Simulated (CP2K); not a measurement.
## Core excitations of nitrate monohydrate

Wanted: line positions and strengths at the N K and O K edges of nitrate monohydrate.

Calculated with CP2K 2026.2; linear-response TDDFT with core-valence separation, all-electron GAPW.

## Step 1: Set-up

Bond lengths: O1–N2 1.243 Å, N2–O3 1.243 Å, N2–O4 1.239 Å, O5–H6 0.984 Å, O5–H7 0.984 Å. Angles: O1–N2–O3 118.8°, O1–N2–O4 120.6°, O3–N2–O4 120.6°, H6–O5–H7 96.0°.

## Step 2: Geometry

The start structure is a rough guess, built from the bonding pattern.

Input file run.inp:

```
&GLOBAL
  PROJECT mol
  RUN_TYPE GEO_OPT
  PRINT_LEVEL LOW
  PREFERRED_DIAG_LIBRARY SCALAPACK
&END GLOBAL
&MOTION
  &GEO_OPT
    OPTIMIZER BFGS
    MAX_ITER 160
    MAX_FORCE 1.0E-3
    RMS_FORCE 6.0E-4
    MAX_DR 2.0E-2
    RMS_DR 1.0E-2
  &END GEO_OPT
&END MOTION
&FORCE_EVAL
  &DFT
    BASIS_SET_FILE_NAME BASIS_MOLOPT_UZH
    POTENTIAL_FILE_NAME POTENTIAL_UZH
    CHARGE -1
    &MGRID
      CUTOFF 320
      REL_CUTOFF 40
    &END MGRID
    &POISSON
      PERIODIC NONE
      PSOLVER WAVELET
    &END POISSON
    &SCF
      EPS_SCF 1.0E-6
      MAX_SCF 60
    &END SCF
    &XC
      &XC_FUNCTIONAL PBE
      &END XC_FUNCTIONAL
    &END XC
  &END DFT
  &SUBSYS
    &CELL
      ABC 10 10 10
      PERIODIC NONE
    &END CELL
    &TOPOLOGY
      &CENTER_COORDINATES
      &END CENTER_COORDINATES
    &END TOPOLOGY
    &COORD
      O    -0.315800   -1.165400    0.107000
      N     0.813900   -0.767700    0.441000
      O     1.086600    0.438400    0.310600
      O     1.652600   -1.558800    0.895300
      O    -1.376100    1.298000   -0.745500
      H    -1.409400    0.330100   -0.573700
      H    -0.451700    1.425400   -0.434600
    &END COORD
    &KIND O
      BASIS_SET TZV2P-MOLOPT-PBE-GTH-q6
      POTENTIAL GTH-PBE-q6
    &END KIND
    &KIND N
      BASIS_SET TZV2P-MOLOPT-PBE-GTH-q5
      POTENTIAL GTH-PBE-q5
    &END KIND
    &KIND H
      BASIS_SET TZV2P-MOLOPT-PBE-GTH-q1
      POTENTIAL GTH-PBE-q1
    &END KIND
  &END SUBSYS
&END FORCE_EVAL
```

The run is started by

```console
> OMP_NUM_THREADS=2 cp2k.psmp -i run.inp -o run.out
```

Numbers of over 12 decimals in the logs are rounded to 6 here.

The log of the run:

```text
 [... set-up and first SCF ...]
    15 DIIS/Diag.  0.89E-06    0.6     0.00000067       -75.2128029239 -1.31E-11
  *** SCF run converged in    15 steps ***
  Electronic density on regular grids:        -32.0000000269       -0.0000000269
  Core density on regular grids:               30.9999999991       -0.0000000009
  Total charge density on r-space grids:       -1.0000000278
  Total charge density g-space grids:          -1.0000000278
  Overlap energy of the core charge distribution:               4.11324e-08
[...]
Total charge density on r-space grids:       -0.9999995792
  Total charge density g-space grids:          -0.9999995792
  Overlap energy of the core charge distribution:               3.09658e-08
  Self energy of the core charge distribution:               -193.826788
  Core Hamiltonian energy:                                     55.658094
  Hartree energy:                                              80.346494
  Exchange-correlation energy:                                -17.396118
  Total energy:                                               -75.218318
 ENERGY| Total FORCE_EVAL ( QS ) energy [hartree]            -75.218318
```

The job ended after 2.1 min (2 threads of Arm Neoverse V1, shared host; peak memory 0.63 GiB).

The optimisation converged. Bond lengths (Å): O1–N2 1.285, N2–O3 1.280, N2–O4 1.262, O–H 0.984.

## Step 3: N K edge, PBEh(45%), aug-cc-pVDZ

These atoms are excited: N2 (bonded to 3 O).

Input file run.inp:

```
&GLOBAL
  PROJECT mol
  RUN_TYPE ENERGY
  PRINT_LEVEL LOW
  PREFERRED_DIAG_LIBRARY SCALAPACK
&END GLOBAL
&FORCE_EVAL
  &DFT
    BASIS_SET_FILE_NAME EMSL_BASIS_SETS
    POTENTIAL_FILE_NAME POTENTIAL
    AUTO_BASIS RI_XAS MEDIUM
    CHARGE -1
    &MGRID
      CUTOFF 300
      REL_CUTOFF 50
      NGRIDS 5
    &END MGRID
    &QS
      METHOD GAPW
    &END QS
    &POISSON
      PERIODIC NONE
      PSOLVER WAVELET
    &END POISSON
    &SCF
      SCF_GUESS ATOMIC
      EPS_SCF 1.0E-07
      MAX_SCF 60
    &END SCF
    &XC
      &XC_FUNCTIONAL
        &HYB_GGA_XC_PBEH
          _BETA 0.45
        &END HYB_GGA_XC_PBEH
      &END XC_FUNCTIONAL
      &HF
        FRACTION 0.45
        &MEMORY
          MAX_MEMORY 4800
        &END MEMORY
      &END HF
    &END XC
    &XAS_TDP
      &DONOR_STATES
        DEFINE_EXCITED BY_INDEX
        ATOM_LIST 2
        STATE_TYPES 1s
        N_SEARCH 5
        LOCALIZE
      &END DONOR_STATES
      TAMM_DANCOFF T
      N_EXCITED 24
      GRID N 150 200
      &KERNEL
        RI_REGION 3
        &XC_FUNCTIONAL
          &HYB_GGA_XC_PBEH
            _BETA 0.45
          &END HYB_GGA_XC_PBEH
        &END XC_FUNCTIONAL
        &EXACT_EXCHANGE
          FRACTION 0.45
        &END EXACT_EXCHANGE
      &END KERNEL
    &END XAS_TDP
    &LOCALIZE
    &END LOCALIZE
  &END DFT
  &SUBSYS
    &CELL
      ABC 12 12 12
      PERIODIC NONE
    &END CELL
    &TOPOLOGY
      &CENTER_COORDINATES
      &END CENTER_COORDINATES
    &END TOPOLOGY
    &COORD
      O    -0.334759   -1.191492    0.079815
      N     0.821075   -0.767264    0.447622
      O     1.113339    0.475484    0.349278
      O     1.673763   -1.574191    0.911248
      O    -1.385550    1.305285   -0.759627
      H    -1.425743    0.336608   -0.593069
      H    -0.462125    1.415568   -0.435267
    &END COORD
    &KIND O
      BASIS_SET aug-cc-pVDZ
      POTENTIAL ALL
    &END KIND
    &KIND N
      BASIS_SET aug-cc-pVDZ
      POTENTIAL ALL
    &END KIND
    &KIND H
      BASIS_SET aug-cc-pVDZ
      POTENTIAL ALL
    &END KIND
  &END SUBSYS
&END FORCE_EVAL
```

The log of the run:

```text
[banner, memory and clock lines left out]
 [... set-up lines ...]
 [... banner ...]
 TOTAL NUMBERS AND MAXIMUM NUMBERS
  Total number of            - Atomic kinds:                                   3
                             - Atoms:                                          7
                             - Shell sets:                                    50
                             - Shells:                                        55
                             - Primitive Cartesian functions:                 99
                             - Cartesian basis functions:                    143
                             - Spherical basis functions:                    133
  Maximum angular momentum of the orbital basis functions:                     2
 SCF PARAMETERS         Density guess:                                    ATOMIC
                        max_scf:                                              60
                        max_scf_history:                                       0
                        max_diis:                                              4
                        eps_scf:                                        1.00E-07
                        eps_scf_history:                                0.00E+00
                        eps_diis:                                       1.00E-01
                        eps_eigval:                                     1.00E-05
                        level_shift [a.u.]:                             0.000000
                        Mixing method:                           DIRECT_P_MIXING
                        No outer SCF
 Extrapolation method: initial_guess
 Number of electrons:                                                         42
 Number of occupied orbitals:                                                 21
 Number of molecular orbitals:                                                21
 Number of orbital functions:                                                133
 Number of independent orbital functions:                                    133
 SCF WAVEFUNCTION OPTIMIZATION
  Step     Update method      Time    Convergence         Total energy    Change
     1 P_Mix/Diag. 0.40E+00    6.4     0.40348890      -362.0763274153 -3.62E+02
     2 P_Mix/Diag. 0.40E+00    1.9     0.25359815      -359.7089190457  2.37E+00
     3 P_Mix/Diag. 0.40E+00    1.9     0.15989996      -358.3694778139  1.34E+00
     4 P_Mix/Diag. 0.40E+00    1.8     0.10050935      -357.5984617891  7.71E-01
     5 P_Mix/Diag. 0.40E+00    1.8     0.06297263      -357.1480536429  4.50E-01
     6 DIIS/Diag.  0.31E-02    1.8     0.04209200      -356.8823398615  2.66E-01
     7 DIIS/Diag.  0.84E-03    1.8     0.00036740      -356.4905240749  3.92E-01
     8 DIIS/Diag.  0.53E-03    1.8     0.00029430      -356.4905265322 -2.46E-06
     9 DIIS/Diag.  0.62E-03    1.8     0.00031078      -356.4905271707 -6.38E-07
    10 DIIS/Diag.  0.19E-03    1.8     0.00006415      -356.4905275864 -4.16E-07
    11 DIIS/Diag.  0.42E-04    1.9     0.00003030      -356.4905276054 -1.90E-08
    12 DIIS/Diag.  0.27E-04    1.8     0.00000679      -356.4905276069 -1.47E-09
    13 DIIS/Diag.  0.67E-05    1.8     0.00000207      -356.4905276076 -6.97E-10
    14 DIIS/Diag.  0.43E-05    1.8     0.00000193      -356.4905276076 -2.23E-11
    15 DIIS/Diag.  0.24E-05    1.8     0.00000111      -356.4905276076 -7.73E-12
    16 DIIS/Diag.  0.87E-06    1.9     0.00000038      -356.4905276076 -3.01E-12
    17 DIIS/Diag.  0.37E-06    1.9     0.00000014      -356.4905276076 -7.96E-13
    18 DIIS/Diag.  0.16E-06    1.8     0.00000004      -356.4905276076 -2.27E-13
  *** SCF run converged in    18 steps ***
  Electronic density on regular grids:        -32.7542948974        9.2457051026
  Core density on regular grids:               41.0000000000        0.0000000000
  Hard and soft densities (Lebedev):         -136.2762236278     -127.0305179883
  Total Rho_soft + Rho1_hard - Rho1_soft      -42.0000005370
  Total charge density (r-space):              -1.0000005370
  Total Rho_soft + Rho0_soft (g-space):        -1.0000006220
  Overlap energy of the core charge distribution:               6.15714e-08
  Self energy of the core charge distribution:               -342.261006
  Core Hamiltonian energy:                                    -32.526899
  Hartree energy:                                             102.159837
  Exchange-correlation energy:                                -10.537967
  Hartree-Fock Exchange energy:                               -18.099904
  GAPW| Exc from hard and soft atomic rho1:                   -13.065918
  GAPW| local Eh = 1 center integrals:                        -42.158672
  Total energy:                                              -356.490528
  !===========================================================================!
  !                              XAS TDP                                      !
  !    Starting TDDFPT driven X-rays absorption spectroscopy calculations     !
  !===========================================================================!
  # Create and initialize the XAS_TDP environment
 LOCALIZE| The spread relative to a set of orbitals is computed
 LOCALIZE| Orbitals to be localized: Those with index between          1 and        5
 LOCALIZE| Spread defined by the Berry phase operator
 LOCALIZE| Optimal unitary transformation generated by Jacobi algorithm
  XAS_TDP| Reference calculation: Restricted Closed-Shell Kohn-Sham
  XAS_TDP| Tamm-Dancoff Approximation (TDA): On
  XAS_TDP| Transition Dipole Representation: VELOCITY
  XAS_TDP| EPS_PGF_XAS: 1.0E-05 (= EPS_PGF_ORB)
  XAS_TDP| EPS_FILTER: 1.0E-10
  XAS_TDP| Radial Grid(s) Info: Kind,  na,  nr
                                   N, 150, 200
  XAS_TDP| RI Region's Radius:  3.00 Ang
  XAS_TDP| XC Kernel Functional(s) used for the kernel:
 [... set-up lines ...]
  XAS_TDP| Exact Exchange Kernel: Yes
  EXACT_EXCHANGE| Scale: 0.450
  EXACT_EXCHANGE| Potential : Coulomb
  EXACT_EXCHANGE| EPS_SCREENING: 1.0E-08
  XAS_TDP| Overlap matrix occupation:  1.00
  # Localizing core orbitals for better identification
    Spread Functional     sum_in -w_i ln(|z_in|^2)    sum_in w_i(1-|z_in|^2)
                          sum_in w_i(1-|z_in|^2)/n
    Initial Spread (Berry) :                 0.3367727785        0.3364715368
                                             0.0672943074
    Localization by iterative Jacobi rotation
    Localization  for spin   1 converged in      2 iterations
    Spread Functional     sum_in -w_i ln(|z_in|^2)    sum_in w_i(1-|z_in|^2)
                          sum_in w_i(1-|z_in|^2)/n
    Total Spread (Berry) :                   0.2846771094        0.2844667631
                                             0.0568933526
  # Diagonalize localized MOs wrt the KS matrix in the subspace of each excited
    atom for better donor state identification.
  # Assign the relevant subset of the    5  lowest energy MOs to excited atoms
                    Associated    Associated        Distance to   MO spread (Ang^2)
  Spin  MO index    atom index     atom kind    MO center (Ang)   -w_i ln(|z_ij|^2)
     1         5             2             N          3.082E-06           1.982E-02
  # Integrating the xc kernel on the atomic grids ...
      Excited atom, natoms in RI_REGION:
                 2                    6
  # Computing the RI 3-center Coulomb integrals ...
  # Computing the RI 3-center Exchange integrals for batch    1(/   1) of 1 atoms of kind: N
  # Start of calculations for donor state of type 1s for atom   2 of kind N
    The following localized MO(s) have been associated with the donor state(s)
    based on the overlap with the components of a minimal STO basis:
                                             Spin   MO index     overlap(sum)
                                                1          5          0.99768
    The next best overlap for spin 1 is 0.00000 for MO with index    1
    Mulliken population analysis retricted to the associated MO(s) yields:
                                                  Spin  MO index     charge
                                                     1         5      0.998
    Calculations done:
    First singlet XAS excitation energy (eV):                399.608865
  !===========================================================================!
  !     End of TDDFPT driven X-rays absorption spectroscopy calculations      !
  !===========================================================================!
 ENERGY| Total FORCE_EVAL ( QS ) energy [hartree]           -356.490528
```

The job ended after 43 s (2 threads; peak memory 1.3 GiB).

133 basis functions. The leading line of an atom is its first one with 35 % of the strongest within 2.5 eV of its lowest line over the strength cut. The first lines with a strength over 0.0015, states within 0.01 eV together:

```csv
atom,energy (eV),states,"strength, one atom"
N2 (bonded to 3 O),399.61,1,0.0743
,405.92,1,0.0023
,407.35,1,0.0146
,408.23,1,0.0070
,408.36,1,0.0509
,408.85,1,0.0226
,409.69,1,0.0030
```

On this uncorrected scale the thresholds (GW2X ionisation energy less its shift, from the run below) lie at N2 402.9 eV; lines above them are discretised continuum.

Broadened with Gaussians of full width 0.5 eV, alike atoms added (oscillator strength per eV; rows of zeros left out):

```csv
E (eV),sum
399.00,0.002
399.25,0.034
399.50,0.122
399.75,0.112
400.00,0.026
400.25,0.002
405.50,0.001
405.75,0.003
406.00,0.004
406.25,0.002
406.75,0.001
407.00,0.007
407.25,0.025
407.50,0.022
407.75,0.009
408.00,0.031
408.25,0.097
408.50,0.095
408.75,0.057
409.00,0.034
409.25,0.008
409.50,0.004
409.75,0.007
410.00,0.011
410.25,0.019
410.50,0.019
410.75,0.046
411.00,0.060
411.25,0.043
411.50,0.032
411.75,0.033
412.00,0.045
412.25,0.029
412.50,0.006
```

## Step 4: GW2X correction, N K edge

Changed: GW2X switched on. The orbitals of the earlier run with this functional and basis are copied in, so most of the SCF is skipped.

Edit run.inp of step 3 so:

```diff
@@ -25,3 +25,3 @@
     &SCF
-      SCF_GUESS ATOMIC
+      SCF_GUESS RESTART
       EPS_SCF 1.0E-07
@@ -64,2 +64,4 @@
       &END KERNEL
+      &GW2X
+      &END GW2X
     &END XAS_TDP
```

The log of the run:

```text
 [... SCF ...]
 Total energy:                                              -356.490528
 [...]
  # Start of calculations for donor state of type 1s for atom   2 of kind N
    The following localized MO(s) have been associated with the donor state(s)
    based on the overlap with the components of a minimal STO basis:
                                             Spin   MO index     overlap(sum)
                                                1          5          0.99768
    The next best overlap for spin 1 is 0.00000 for MO with index    1
    Mulliken population analysis retricted to the associated MO(s) yields:
                                                  Spin  MO index     charge
                                                     1         5      0.998
    - GW2X correction for donor MO with spin  1 and MO index    5:
                             iteration                convergence (eV)
                                     1                       14.813733
                                     2                        2.623631
                                     3                        0.034786
                                     4                        0.000005
      Final GW2X shift for this donor MO (eV):   5.282715
    Calculations done:
    First singlet XAS excitation energy (eV):                404.891583
    Ionization potentials for XPS (GW2X):                    408.201871
  !===========================================================================!
  !     End of TDDFPT driven X-rays absorption spectroscopy calculations      !
  !===========================================================================!
 ENERGY| Total FORCE_EVAL ( QS ) energy [hartree]           -355.008747
```

Wall time 13 s (2 threads); peak memory 1.2 GiB; 21 s of CPU time.

The closing ENERGY line (-355.009 Ha) differs from the SCF total energy (-356.491 Ha); it is printed after the GW2X step and isn't used here.

Against PBEh(45%) in aug-cc-pVDZ, the leading line moves by +5.28 eV, to 404.89 eV.

```csv
atom,GW2X shift (eV),core ionisation energy (eV),leading line (eV),term value (eV)
N2,5.28,408.20,404.89,3.31
```

(Continued in part 2 of 2.)

[Banner, clock and machine lines of the logs are left out without a mark of their own.]

[Logs are printed without paths, hosts, clocks, repeated set-up lines and the standing remarks that a program may print on its own settings, such as how far it seeks lower states.]

[Hosts, paths, dates, database ids (printed as entryN), source tags and the programs' standing remarks are cut or masked in the printed files.]
